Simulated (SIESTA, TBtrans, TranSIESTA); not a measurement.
# Green-function transport: K chain with one bond drawn out by 1.4 Å, part 3 of 4

Wanted: T(E) and the current-voltage curve of K chain with one bond drawn out by 1.4 Å. The current runs along the third cell vector; the first and last atoms are layers of the leads.

SIESTA 5.4.2, TranSIESTA 5.4.2 and TBtrans 5.4.2; PBE, numerical atomic orbitals (DZP), PseudoDojo norm-conserving files converted to PSML; Green functions with half-infinite leads (the session's first sound run).

So far, transmission at the Fermi level: step 4 (T(E) at 0 V) 0.831; step 6 (bias 0.1 V) 0.830. Also open channels of the lead: step 4 1.000.

### Step 7. The open system under bias, bias 0.2 V

This step: PBE, numerical atomic orbitals (DZP), PseudoDojo norm-conserving files converted to PSML; open system by non-equilibrium Green functions (TranSIESTA 5.4.2).

The bias moves on to 0.2 V from the last converged density.

Contents of DEV.fdf:

```
SystemLabel DEV
NumberOfAtoms 8
NumberOfSpecies 1
%block ChemicalSpeciesLabel
  1 19 K
%endblock ChemicalSpeciesLabel
LatticeConstant 1.0 Ang
%block LatticeVectors
  9.000000 0.000000 0.000000
  0.000000 9.000000 0.000000
  0.000000 0.000000 34.200000
%endblock LatticeVectors
AtomicCoordinatesFormat Ang
%block AtomicCoordinatesAndAtomicSpecies
  4.500000 4.500000 2.050000 1
  4.500000 4.500000 6.150000 1
  4.500000 4.500000 10.250000 1
  4.500000 4.500000 14.350000 1
  4.500000 4.500000 19.850000 1
  4.500000 4.500000 23.950000 1
  4.500000 4.500000 28.050000 1
  4.500000 4.500000 32.150000 1
%endblock AtomicCoordinatesAndAtomicSpecies
XC.Functional GGA
XC.Authors PBE
PAO.BasisSize DZP
PAO.EnergyShift 0.01 Ry
PAO.SplitNorm 0.15
Mesh.Cutoff 300 Ry
ElectronicTemperature 300 K
Spin non-polarized
MaxSCFIterations 120
SCF.MustConverge true
SCF.DM.Tolerance 0.002
SCF.H.Tolerance 0.03 eV
TS.SCF.DM.Tolerance 0.0001
TS.SCF.H.Tolerance 3.675e-04 Ry
SCF.Mixer.Method Pulay
SCF.Mixer.Weight 0.1
SCF.Mixer.History 4
WriteMullikenPop 1
%block kgrid.MonkhorstPack
  1 0 0 0.0
  0 1 0 0.0
  0 0 5 0.0
%endblock kgrid.MonkhorstPack
%block TS.Elecs
  Left
  Right
%endblock TS.Elecs
%block TS.Elec.Left
  HS ELEC.TSHS
  DM-init bulk
  chemical-potential Left
  semi-inf-direction -A3
  electrode-position 1
  bulk true
  Eta 0.0001 eV
  Out-of-core true
  tbt.Out-of-core false
%endblock TS.Elec.Left
%block TS.Elec.Right
  HS ELEC.TSHS
  DM-init bulk
  chemical-potential Right
  semi-inf-direction +A3
  electrode-position end -1
  bulk true
  Eta 0.0001 eV
  Out-of-core true
  tbt.Out-of-core false
%endblock TS.Elec.Right
%block TS.ChemPots
  Left
  Right
%endblock TS.ChemPots
%block TS.ChemPot.Left
  mu V/2
  contour.eq
    begin
      C-Left
      T-Left
    end
%endblock TS.ChemPot.Left
%block TS.Contour.C-Left
  part circle
  from -60.0 eV + V/2 to -10 kT + V/2
  points 40
  method g-legendre
%endblock TS.Contour.C-Left
%block TS.Contour.T-Left
  part tail
  from prev to inf
  points 10
  method g-fermi
%endblock TS.Contour.T-Left
%block TS.ChemPot.Right
  mu -V/2
  contour.eq
    begin
      C-Right
      T-Right
    end
%endblock TS.ChemPot.Right
%block TS.Contour.C-Right
  part circle
  from -60.0 eV - V/2 to -10 kT - V/2
  points 40
  method g-legendre
%endblock TS.Contour.C-Right
%block TS.Contour.T-Right
  part tail
  from prev to inf
  points 10
  method g-fermi
%endblock TS.Contour.T-Right
TS.Elecs.Neglect.Principal true
TS.Contours.Eq.Pole 2.5 eV
%block TS.Contours.nEq
  neq
%endblock TS.Contours.nEq
%block TS.Contour.nEq.neq
  part line
  from -|V|/2 - 5 kT to |V|/2 + 5 kT
  delta 0.02 eV
  method mid-rule
%endblock TS.Contour.nEq.neq
SaveElectrostaticPotential true
DM.UseSaveDM true
SolutionMethod transiesta
TS.Voltage 0.2 eV
TS.SCF.dQ.Converge false
TS.Contours.nEq.Eta 0.005 eV
```

Started as:

```console
> OMP_NUM_THREADS=1 mpirun -n 2 siesta DEV.fdf > main.scf0.2.out
```

What it wrote:

```text
[...]
initatomlists: Number of atoms, orbitals, and projectors:      8    72   144
siesta: k-grid: Number of k-points = 3
ts: Voltage                                         =    0.2000 Volts
Attempting to read DM, EDM from TSDE file... Succeeded...
InitMesh: MESH = 96 x 96 x 360 = 3317760
[...]
iscf     Eharris(eV)        E_KS(eV)     FreeEng(eV)     dDmax    Ef(eV) dHmax(eV)
[...]
ts-scf:    4    -8109.198927    -8109.192035    -8109.192035  0.002380 -2.313911  0.012097
ts-q:    35.764    17.729     0.251    17.729     0.256  0.174E-04
[...]
ts-q:    35.763    17.729     0.251    17.729     0.256 -0.667E-03
ts-scf:    7    -8109.189352    -8109.190448    -8109.190448  0.000086 -2.313911  0.000743
[...]
SCF Convergence by DM+H criterion
max |DM_out - DM_in|         :     0.0000856087
max |H_out - H_in|      (eV) :     0.0007428464
     Q(TS) - Q(dev)          :    -0.0006672109
SCF cycle converged after 7 iterations
Total charge                  [Q]  :     71.99933
Excess charge                [dQ]  : -6.67211E-04
siesta:         Total =   -6532.272889
siesta:         Fermi =      -2.313911
dhscf: Vacuum level (max, mean) =    0.040872   -0.069522 eV
Job completed
```

Wall time 19 s (2 MPI ranks of Arm Neoverse V2, shared host); peak memory 0.82 GiB.

Electrostatic, mean over the points within 1.5 Å of the atoms' projections. The potential energy less that at 0 V, bias 0.2 V by z:

z (Å), potential energy less that at 0 V, bias 0.2 V (eV) and a bar from the least value:
```
        0      0.100 ##############################
        1      0.096 #############################
        2      0.093 #############################
        3      0.089 ############################
        4      0.087 ############################
        5      0.085 ############################
        6      0.087 ############################
        7      0.090 ############################
        8      0.063 ########################
        9      0.030 ###################
       10      0.008 ################
       11     -0.003 ###############
       12      0.002 ###############
       13      0.023 ##################
       14      0.035 ####################
       15      0.034 ####################
       16      0.020 ##################
       17     -0.009 ##############
       18     -0.037 #########
       19     -0.048 ########
       20     -0.044 ########
       21     -0.031 ##########
       22     -0.010 ##############
       23     -0.002 ###############
       24     -0.012 #############
       25     -0.034 ##########
       26     -0.066 #####
       27     -0.096 #
       28     -0.095 #
       29     -0.090 #
       30     -0.089 ##
       31     -0.091 #
       32     -0.093 #
       33     -0.096 #
       34     -0.100
```

The open region is not held to a fixed charge; it ends 6.7e-4 electron under neutrality, which is small. Over a third of the bias falls in the electrode layers or within 2 Å of them; a longer scattering region was not tried.

### Step 8. Transmission and current under bias, bias 0.2 V

This step: PBE, numerical atomic orbitals (DZP), PseudoDojo norm-conserving files converted to PSML; open system by non-equilibrium Green functions (TBtrans 5.4.2).

Contents of TBT.fdf:

```
TS.Voltage 0.2 eV
%block TBT.k
  1 0 0 0.0
  0 1 0 0.0
  0 0 1 0.0
%endblock TBT.k
%block TBT.Contour.line
  from -2.0125 eV to 2.0125 eV
  delta 0.025 eV
  method mid-rule
%endblock TBT.Contour.line
TBT.T.Bulk true
TBT.DOS.Gf true
TBT.T.Eig 3
TBT.Elecs.Eta 0.0001 eV
TBT.DOS.A true
TBT.Current.Orb true
%include DEV.fdf
```

Started as:

```console
> OMP_NUM_THREADS=1 mpirun -n 2 tbtrans TBT.fdf > main.tbt0.2.out
```

What it wrote:

```text
[set-up: chosen lines alone; mixer, timer, moment and ruler lines and repeats of a warning are left out throughout]
                           *  WELCOME TO TBtrans  *
reinit: Reading from file TBT.fdf
reinit: System Label: DEV
tbt: Number of transport k-points = 1
tbt: Electronic temperature (reference)             =  300.0000 K
tbt: Voltage                                        =    0.2000 Volts
tbt:           >> Electrodes <<
tbt: >> Left
tbt:   Chemical shift                               =    0.100000 eV
tbt:   Electronic temperature                       =  300.000000 K
[...]
tbt:   Chemical shift                               =   -0.100000 eV
tbt:   Electronic temperature                       =  300.000000 K
tbt:   Electrode self-energy imaginary Eta          =  0.1000E-03 eV
ts:              >> TBtrans contour <<
 Left principal cell is perfect!
 Right principal cell is perfect!
Region (4): [A]-device
  [ 3 -- 6 ]
  [ 1 -- 2 ]
  [ 3 -- 4 ]
  [ 7 -- 8 ]
  [ 5 -- 6 ]
Region (3): [TRI] device region
tbt: [memory] sum of electrode and sparse: 157.211 kB
tbt: Estimated file size of DEV.TBT.nc: 1.061 MB
[...]
Currents (ensure entire Fermi function window):
Left -> Right, V [V] / I [A]: 0.200000     V / 0.638669E-05 A
Left -> Right, V [V] / P [W]: 0.200000     V / -.628864E-06 W
```

Run time: 0.64 s. Hardware: 2 MPI ranks; peak memory 0.19 GiB.

One spin; bias 0.2 V; set to 0 where a lead has no channel. Table of transmission by energy, zero at the mean Fermi level:

| energy (eV) | transmission |
| --- | --- |
| -2.000 | 0 |
| -1.900 | 0 |
| -1.800 | 0 |
| -1.700 | 0 |
| -1.600 | 0 |
| -1.500 | 0 |
| -1.400 | 0 |
| -1.300 | 0 |
| -1.200 | 0 |
| -1.100 | 0 |
| -1.000 | 0 |
| -0.900 | 0 |
| -0.800 | 0 |
| -0.700 | 0 |
| -0.600 | 0 |
| -0.500 | 0.499 |
| -0.400 | 0.583 |
| -0.300 | 0.689 |
| -0.200 | 0.758 |
| -0.100 | 0.800 |
| 0.000 | 0.827 |
| 0.100 | 0.845 |
| 0.200 | 0.857 |
| 0.300 | 0.866 |
| 0.400 | 0.876 |
| 0.500 | 0.887 |
| 0.600 | 0.902 |
| 0.700 | 0.918 |
| 0.800 | 0.937 |
| 0.900 | 0.955 |
| 1.000 | 0.973 |
| 1.100 | 0.988 |
| 1.200 | 0.997 |
| 1.250 | 0.999 |
| 1.300 | 0.996 |
| 1.400 | 0.959 |
| 1.500 | 0.611 |
| 1.600 | 6.7e-4 |
| 1.650 | 1.56 |
| 1.700 | 1.11 |
| 1.800 | 1.19 |
| 1.900 | 1.27 |
| 2.000 | 1.32 |

The current is 12.8 μA for both spins, so I/V is 0.824 G0. TBtrans prints one spin, half of that.

### Step 9. The open system under bias, bias 0.4 V

This step: PBE, numerical atomic orbitals (DZP), PseudoDojo norm-conserving files converted to PSML; open system by non-equilibrium Green functions (TranSIESTA 5.4.2).

The bias moves on to 0.4 V from the last converged density.

DEV.fdf, as its differences from that of step 7:

```diff
@@ -130,3 +130,3 @@
 SolutionMethod transiesta
-TS.Voltage 0.2 eV
+TS.Voltage 0.4 eV
 TS.SCF.dQ.Converge false
```

Started as:

```console
> OMP_NUM_THREADS=1 mpirun -n 2 siesta DEV.fdf > main.scf0.4.out
```

What it wrote:

```text
[...]
initatomlists: Number of atoms, orbitals, and projectors:      8    72   144
siesta: k-grid: Number of k-points = 3
ts: Voltage                                         =    0.4000 Volts
Attempting to read DM, EDM from TSDE file... Succeeded...
InitMesh: MESH = 96 x 96 x 360 = 3317760
[...]
iscf     Eharris(eV)        E_KS(eV)     FreeEng(eV)     dDmax    Ef(eV) dHmax(eV)
[...]
ts-scf:    6    -8109.119899    -8109.123761    -8109.123761  0.000633 -2.313911  0.003631
ts-q:    35.768    17.729     0.243    17.729     0.252 -0.748E-02
[...]
ts-q:    35.768    17.729     0.243    17.729     0.252 -0.709E-02
ts-scf:    9    -8109.123265    -8109.123506    -8109.123506  0.000050 -2.313911  0.001268
[...]
SCF Convergence by DM+H criterion
max |DM_out - DM_in|         :     0.0000500484
max |H_out - H_in|      (eV) :     0.0012675755
     Q(TS) - Q(dev)          :    -0.0070904089
SCF cycle converged after 9 iterations
Total charge                  [Q]  :     71.99291
Excess charge                [dQ]  : -7.09041E-03
siesta:         Total =   -6532.205947
siesta:         Fermi =      -2.313911
dhscf: Vacuum level (max, mean) =    0.140911   -0.076604 eV
Job completed
```

Wall time 23 s (2 MPI ranks); peak memory 0.82 GiB.

Electrostatic, mean over the points within 1.5 Å of the atoms' projections. Table of potential energy less that at 0 V, bias 0.4 V by z:

| z (Å) | potential energy less that at 0 V, bias 0.4 V (eV) |
| --- | --- |
| 0 | 0.200 |
| 2 | 0.185 |
| 4 | 0.170 |
| 6 | 0.167 |
| 8 | 0.114 |
| 10 | 0.0131 |
| 12 | 0.00191 |
| 14 | 0.0687 |
| 16 | 0.0310 |
| 18 | -0.0986 |
| 20 | -0.108 |
| 22 | -0.0304 |
| 24 | -0.0337 |
| 26 | -0.143 |
| 28 | -0.196 |
| 30 | -0.182 |
| 32 | -0.188 |
| 34 | -0.200 |

The open region is not held to a fixed charge; it ends 0.0071 electron under neutrality, which is small. Over a third of the bias falls in the electrode layers or within 2 Å of them; a longer scattering region was not tried.

### Step 10. Transmission and current under bias, bias 0.4 V

This step: PBE, numerical atomic orbitals (DZP), PseudoDojo norm-conserving files converted to PSML; open system by non-equilibrium Green functions (TBtrans 5.4.2).

TBT.fdf, as its differences from that of step 8:

```diff
@@ -1,2 +1,2 @@
-TS.Voltage 0.2 eV
+TS.Voltage 0.4 eV
 %block TBT.k
```

Started as:

```console
> OMP_NUM_THREADS=1 mpirun -n 2 tbtrans TBT.fdf > main.tbt0.4.out
```

What it wrote:

```text
[set-up: chosen lines alone; mixer, timer, moment and ruler lines and repeats of a warning are left out throughout]
                           *  WELCOME TO TBtrans  *
reinit: Reading from file TBT.fdf
reinit: System Label: DEV
tbt: Number of transport k-points = 1
tbt: Electronic temperature (reference)             =  300.0000 K
tbt: Voltage                                        =    0.4000 Volts
tbt:           >> Electrodes <<
tbt: >> Left
tbt:   Chemical shift                               =    0.200000 eV
tbt:   Electronic temperature                       =  300.000000 K
[...]
tbt:   Chemical shift                               =   -0.200000 eV
tbt:   Electronic temperature                       =  300.000000 K
tbt:   Electrode self-energy imaginary Eta          =  0.1000E-03 eV
ts:              >> TBtrans contour <<
 Left principal cell is perfect!
 Right principal cell is perfect!
Region (4): [A]-device
  [ 3 -- 6 ]
  [ 1 -- 2 ]
  [ 3 -- 4 ]
  [ 7 -- 8 ]
  [ 5 -- 6 ]
Region (3): [TRI] device region
tbt: [memory] sum of electrode and sparse: 157.211 kB
tbt: Estimated file size of DEV.TBT.nc: 1.061 MB
[...]
Currents (ensure entire Fermi function window):
Left -> Right, V [V] / I [A]: 0.400000     V / 0.124932E-04 A
Left -> Right, V [V] / P [W]: 0.400000     V / -.240969E-05 W
```

The job ended after 0.66 s (2 MPI ranks; peak memory 0.2 GiB).

One spin; bias 0.4 V; set to 0 where a lead has no channel. Table of transmission by energy, zero at the mean Fermi level:

energy (eV), transmission and a bar:
```
   -2.000       0.00 
   -1.900       0.00 
   -1.800       0.00 
   -1.700       0.00 
   -1.600       0.00 
   -1.500       0.00 
   -1.400       0.00 
   -1.300       0.00 
   -1.200       0.00 
   -1.100       0.00 
   -1.000       0.00 
   -0.900       0.00 
   -0.800       0.00 
   -0.700       0.00 
   -0.600       0.00 
   -0.500       0.00 
   -0.400       0.58 ##############
   -0.300       0.66 ################
   -0.200       0.72 ##################
   -0.100       0.77 ###################
    0.000       0.81 ####################
    0.100       0.85 #####################
    0.200       0.87 #####################
    0.300       0.88 ######################
    0.400       0.89 ######################
    0.500       0.89 ######################
    0.600       0.91 ######################
    0.700       0.92 #######################
    0.800       0.94 #######################
    0.900       0.95 #######################
    1.000       0.97 ########################
    1.100       0.99 ########################
    1.200       0.99 ########################
    1.300       0.97 ########################
    1.400       0.66 ################
    1.500       0.00 
    1.600       0.00 
    1.700       0.00 
    1.800       1.12 ############################
    1.900       1.19 #############################
    2.000       1.22 ##############################
```

The current is 25.0 μA for both spins, so I/V is 0.806 G0. TBtrans prints one spin, half of that.

### Step 11. The open system under bias, bias 0.7 V

This step: PBE, numerical atomic orbitals (DZP), PseudoDojo norm-conserving files converted to PSML; open system by non-equilibrium Green functions (TranSIESTA 5.4.2).

The bias moves on to 0.7 V from the last converged density.

DEV.fdf, as its differences from that of step 9:

```diff
@@ -130,3 +130,3 @@
 SolutionMethod transiesta
-TS.Voltage 0.4 eV
+TS.Voltage 0.7 eV
 TS.SCF.dQ.Converge false
```

Started as:

```console
> OMP_NUM_THREADS=1 mpirun -n 2 siesta DEV.fdf > main.scf0.7.out
```

What it wrote:

```text
[...]
initatomlists: Number of atoms, orbitals, and projectors:      8    72   144
siesta: k-grid: Number of k-points = 3
ts: Voltage                                         =    0.7000 Volts
Attempting to read DM, EDM from TSDE file... Succeeded...
InitMesh: MESH = 96 x 96 x 360 = 3317760
[...]
iscf     Eharris(eV)        E_KS(eV)     FreeEng(eV)     dDmax    Ef(eV) dHmax(eV)
[...]
ts-scf:   11    -8108.931162    -8108.932431    -8108.932431  0.000224 -2.313911  0.002573
ts-q:    35.783    17.729     0.209    17.729     0.239 -0.394E-01
[...]
ts-q:    35.783    17.729     0.209    17.729     0.239 -0.394E-01
ts-scf:   14    -8108.929826    -8108.930323    -8108.930323  0.000049 -2.313911  0.001327
[...]
SCF Convergence by DM+H criterion
max |DM_out - DM_in|         :     0.0000487011
max |H_out - H_in|      (eV) :     0.0013272389
     Q(TS) - Q(dev)          :    -0.0394010894
SCF cycle converged after 14 iterations
Total charge                  [Q]  :     71.96060
Excess charge                [dQ]  : -3.94011E-02
siesta:         Total =   -6532.012764
siesta:         Fermi =      -2.313911
dhscf: Vacuum level (max, mean) =    0.291030   -0.112102 eV
Job completed
```

Run time: 30 s. Hardware: 2 MPI ranks; peak memory 0.82 GiB.

Electrostatic, mean over the points within 1.5 Å of the atoms' projections. Potential energy less that at 0 V, bias 0.7 V against z:

| z (Å) | potential energy less that at 0 V, bias 0.7 V (eV) |
| --- | --- |
| 0 | 0.350 |
| 1 | 0.332 |
| 2 | 0.312 |
| 3 | 0.290 |
| 4 | 0.267 |
| 5 | 0.245 |
| 6 | 0.234 |
| 7 | 0.214 |
| 8 | 0.0958 |
| 9 | -0.00199 |
| 10 | -0.0577 |
| 11 | -0.0908 |
| 12 | -0.0633 |
| 13 | 0.0350 |
| 14 | 0.102 |
| 15 | 0.118 |
| 16 | 0.0640 |
| 17 | -0.0760 |
| 18 | -0.226 |
| 19 | -0.293 |
| 20 | -0.284 |
| 21 | -0.232 |
| 22 | -0.140 |
| 23 | -0.0995 |
| 24 | -0.122 |
| 25 | -0.190 |
| 26 | -0.288 |
| 27 | -0.367 |
| 28 | -0.351 |
| 29 | -0.327 |
| 30 | -0.318 |
| 31 | -0.318 |
| 32 | -0.325 |
| 33 | -0.335 |
| 34 | -0.349 |

The open region is not held to a fixed charge; it ends 0.039 electron under neutrality, which can shift levels. Over a third of the bias falls in the electrode layers or within 2 Å of them; a longer scattering region was not tried.

### Step 12. The series together

The series side by side:

| bias (V) | excess charge of the open region (e) |
| --- | --- |
| 0.1 | 8.47e-4 |
| 0.2 | -6.67e-4 |
| 0.4 | -0.00709 |
| 0.7 | -0.0394 |

The runs together. Potential energy less that at 0 V against z:

| z (Å) | 0.1 (eV) | 0.2 (eV) | 0.4 (eV) | 0.7 (eV) |
| --- | --- | --- | --- | --- |
| 0 | 0.0500 | 0.1000 | 0.200 | 0.350 |
| 2 | 0.0465 | 0.0929 | 0.185 | 0.312 |
| 4 | 0.0436 | 0.0866 | 0.170 | 0.267 |
| 6 | 0.0444 | 0.0873 | 0.167 | 0.234 |
| 8 | 0.0325 | 0.0627 | 0.114 | 0.0958 |
| 10 | 0.00502 | 0.00838 | 0.0131 | -0.0577 |
| 12 | 0.00198 | 0.00213 | 0.00191 | -0.0633 |
| 14 | 0.0183 | 0.0346 | 0.0687 | 0.102 |
| 16 | 0.0124 | 0.0203 | 0.0310 | 0.0640 |
| 18 | -0.0154 | -0.0368 | -0.0986 | -0.226 |
| 20 | -0.0203 | -0.0440 | -0.108 | -0.284 |
| 22 | -0.00399 | -0.00979 | -0.0304 | -0.140 |
| 24 | -0.00478 | -0.0120 | -0.0337 | -0.122 |
| 26 | -0.0312 | -0.0655 | -0.143 | -0.288 |
| 28 | -0.0468 | -0.0952 | -0.196 | -0.351 |
| 30 | -0.0443 | -0.0894 | -0.182 | -0.318 |
| 32 | -0.0466 | -0.0934 | -0.188 | -0.325 |
| 34 | -0.0499 | -0.0999 | -0.200 | -0.349 |

(Continued in part 4 of 4.)

[Logs are printed without paths, hosts, clocks, repeated set-up lines and the standing remarks that a program may print on its own settings, such as how far it seeks lower states.]

[Hosts, paths, dates, database ids (printed as entryN), source tags and the programs' standing remarks are cut or masked in the printed files.]

[The hand estimate by Mott's formula is printed only where it lies within 25 % of the full integral.]
